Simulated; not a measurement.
# 1 ML Fe on Pt(001), 1 substrate layers, relaxed: exchange against strain, a fit and a prediction

How does one exchange coupling of 1 ML Fe on Pt(001), 1 substrate layers, relaxed follow strain? One row of the series is withheld as a test of the fit.

Main program and level: unnamed code; PBE; plane-wave spin-polarised DFT, collinear, PAW, exchange couplings from one run's states; PAW set soft_1.

## Step 1: Set-up

The cell holds 2 atoms: 1 Pt and 1 Fe. Its edges and angles: a = 2.773 Å, b = 2.773 Å, c = 15.777 Å, α = 90.0°, β = 90.0°, γ = 90.0°. Relaxed from a cell built as: pseudomorphic film on a typed substrate lattice, hard-sphere layer spacings, unrelaxed, 14 A of vacuum. Vacuum lies along c.

## Step 2: The reference run

Input file input.yaml:

```yaml
crystal:
  lattice:
    - [2.773131, 0.0, 0.0]
    - [0.0, 2.773131, 0.0]
    - [0.0, 0.0, 15.777409]
  atoms:
    - { symbol: Pt, position: [0.0, 0.0, 0.44669107] }
    - { symbol: Fe, position: [0.5, 0.5, 0.55330893], spin: 3.1 }
magnetization:
  spin_polarized: true
kpoints:
  mp_grid: { grid: [14, 14, 1] }
  band_path:
    path: [[0.0, 0.0, 0.0], [0.0, 0.5, 0.0], [0.5, 0.5, 0.0], [0.0, 0.0, 0.0]]
    npoints: 11
hamiltonian:
  xc: pbe
  pseudopotentials: { kind: paw, paw: { folder: soft_1 } }
scf:
  occupations: { method: fermi_dirac, width: 0.05 }
  lower_state_search: "off"
output:
  write_bands: true
  eigenstates:
    nscf_kmesh: { grid: [22, 22, 1] }
    top_band: c25
    exchange_couplings: { magnetic: [{ species: Fe }] }
checkpoint:
  read: ground.run
```

Launch:

```console
$ dft run input.yaml --threads 4 --pin off --max-ram 8192MiB --backend cpu --events-out ev --progress --plain --runs-dir out
```

Numbers of over 12 decimals in the logs are rounded to 6 here.

What it wrote:

```text
[...]
k-point 0 ↑: bands = [... 13 lower, -1.8070, -1.2549, -1.1478, -0.4210, 0.1487, 0.1487, 0.6800, 2.7723, ... 2 higher]
  k-point 1 ↑: bands = [... 13 lower, -1.8094, -1.2279, -1.2039, -0.3406, 0.0157, 0.1727, 0.6140, 3.0038, ... 2 higher]
  k-point 2 ↑: bands = [... 13 lower, -1.8219, -1.3492, -1.1757, -0.5041, 0.1437, 0.2168, 0.4561, 3.5515, ... 2 higher]
  k-point 35 ↓: bands = [... 13 lower, 1.2920, 1.5122, 2.1118, 2.3244, 2.6428, 5.0484, 5.0484, 9.4156, ... 2 higher]
[key lines of the parts left out:]
SCF converged after 3 iterations
Magnetization: 3.5758 μB (18.7879 up, 15.2121 down)
Free energy (F): -17003.616864 eV
Fermi energy:    1.024949 eV
```

Wall time 2.5 min (4 threads of Arm Neoverse V1, shared host); peak memory 1.5 GiB.

The state is ferromagnetic, the couplings are taken by the formula for constrained moments, and E = −Σ J_ij e_i·e_j over ordered pairs of unit vectors. The series follows the Fe–Fe pairs at 3.92 Å that are the strongest in this run. The other runs scale the plane of the sheet and the atoms with it by 1 + ε, without relaxing, and converge the same order anew.

## Step 3: The series

| strain ε (%) | J (meV) | mean-field temperature (K) | largest moment (μB) | cheapest rotation on the mesh | gap |
| --- | --- | --- | --- | --- | --- |
| -4 | 11.87 | 315 | 2.99 | negative | none |
| -2 | ? | ? | ? | ? | ? |
| -1 | 10.21 | 296 | 3.07 | negative | none |
| 0 | 9.675 | 292 | 3.10 | negative | none |
| +1 | 9.109 | 282 | 3.12 | negative | none |
| +2 | 8.52 | 269 | 3.14 | negative | none |
| +4 | 7.195 | 226 | 3.18 | negative | none |

The cheapest rotation is the lowest energy of a small turn of the moments; a negative one marks a state that is not the lowest by its couplings. Wanted: J at strain ε = -2 %.

## Step 4: The fit

J is a net of several terms, and no law is assured; as a first guess try a power of the distance, |J| ∝ d^(−n), a straight line of ln|J| against ln(1 + ε): ln|J| = a + b ln(1 + ε), with n = −b.

| x = ln(1 + ε) | y = ln\|J\| | x − x̄ | y − ȳ | fit |
| --- | --- | --- | --- | --- |
| -0.04082 | 2.474 | -0.0438 | 0.242 | 2.501 |
| -0.01005 | 2.323 | -0.0131 | 0.0914 | 2.312 |
| 0 | 2.270 | -0.00302 | 0.0375 | 2.250 |
| 0.009950 | 2.209 | 0.00693 | -0.0227 | 2.189 |
| 0.01980 | 2.142 | 0.0168 | -0.0896 | 2.129 |
| 0.03922 | 1.973 | 0.0362 | -0.259 | 2.010 |

With x̄ = 0.003017 and ȳ = 2.232, least squares gives b = Σ(x − x̄)(y − ȳ)/Σ(x − x̄)² = -6.130 and a = ȳ − b x̄ = 2.250. At x = -0.02020 the line gives y = 2.374, so J = 10.7 meV.

## Step 5: What came out

| Quantity | Value |
| --- | --- |
| J predicted by the fit | 10.7 meV |
| J of the withheld run | 10.7 meV |
| mean-field temperature of the withheld run | 297 K |
| largest moment of the withheld run | 3.04 μB |
| its cheapest rotation and gap | negative, none |

**Reading.** The fit predicts 10.7 meV, and the withheld run gave 10.7 meV: a miss of under 1 %. The line holds the rows used within 4 % of J. The mean exponent is n = 6.1; between neighbouring rows it runs from 4.9 to 8.7. In 7 of the 7 runs the program gave no Tyablikov temperature (state not lowest). In every row the state is not the lowest by its own couplings, so another order may lie lower. Where the cheapest rotation is negative the state is not the lowest by its own couplings, or nearly so, and the mean-field temperature can be that of another order; the fit is made on J alone.

What this leaves open: Computed site moments are counted inside spheres whose size follows the cell. Atoms were strained with the cell and not relaxed. Temperatures are mean-field values for classical spins, which lie above the model's own transition. Against total energies, these couplings put the other orders at -25 meV («antiferro q=(1/2,1/2,0) +−», self-consistent 47) and 65 meV («antiferro q=(0,1/2,0) +−», self-consistent 61) a magnetic atom above «ferro +» (free energies at a smearing of 0.05 eV; pairs out to 6.2 Å, the last 1 Å of which moves the sums by up to 14 meV; q in fractions of the reciprocal vectors of the smallest cell). Left out of this account: 6 Monte Carlo runs that failed a check (kept pairs that miss the full mean field or do not join the spins in all directions, a cold end out of equilibrium, or a doubtful anisotropy). The self-consistent state leaves out spin–orbit coupling, though moments sit on 4d or 5d atoms. The program's own search for lower states was off in the run that this rests on.

[Logs and program files are shortened in this print: banners, set-up blocks, solver, clock and traceback lines can be left out without a mark of their own.]

[Logs are printed without paths, hosts, clocks, repeated set-up lines and the standing remarks that a program may print on its own settings, such as how far it seeks lower states.]

[Hosts, paths, dates, database ids (printed as entryN), source tags and the programs' standing remarks are cut or masked in the printed files.]

[Where a cell is said to come from a database of computed structures, the database is the Materials Project.]
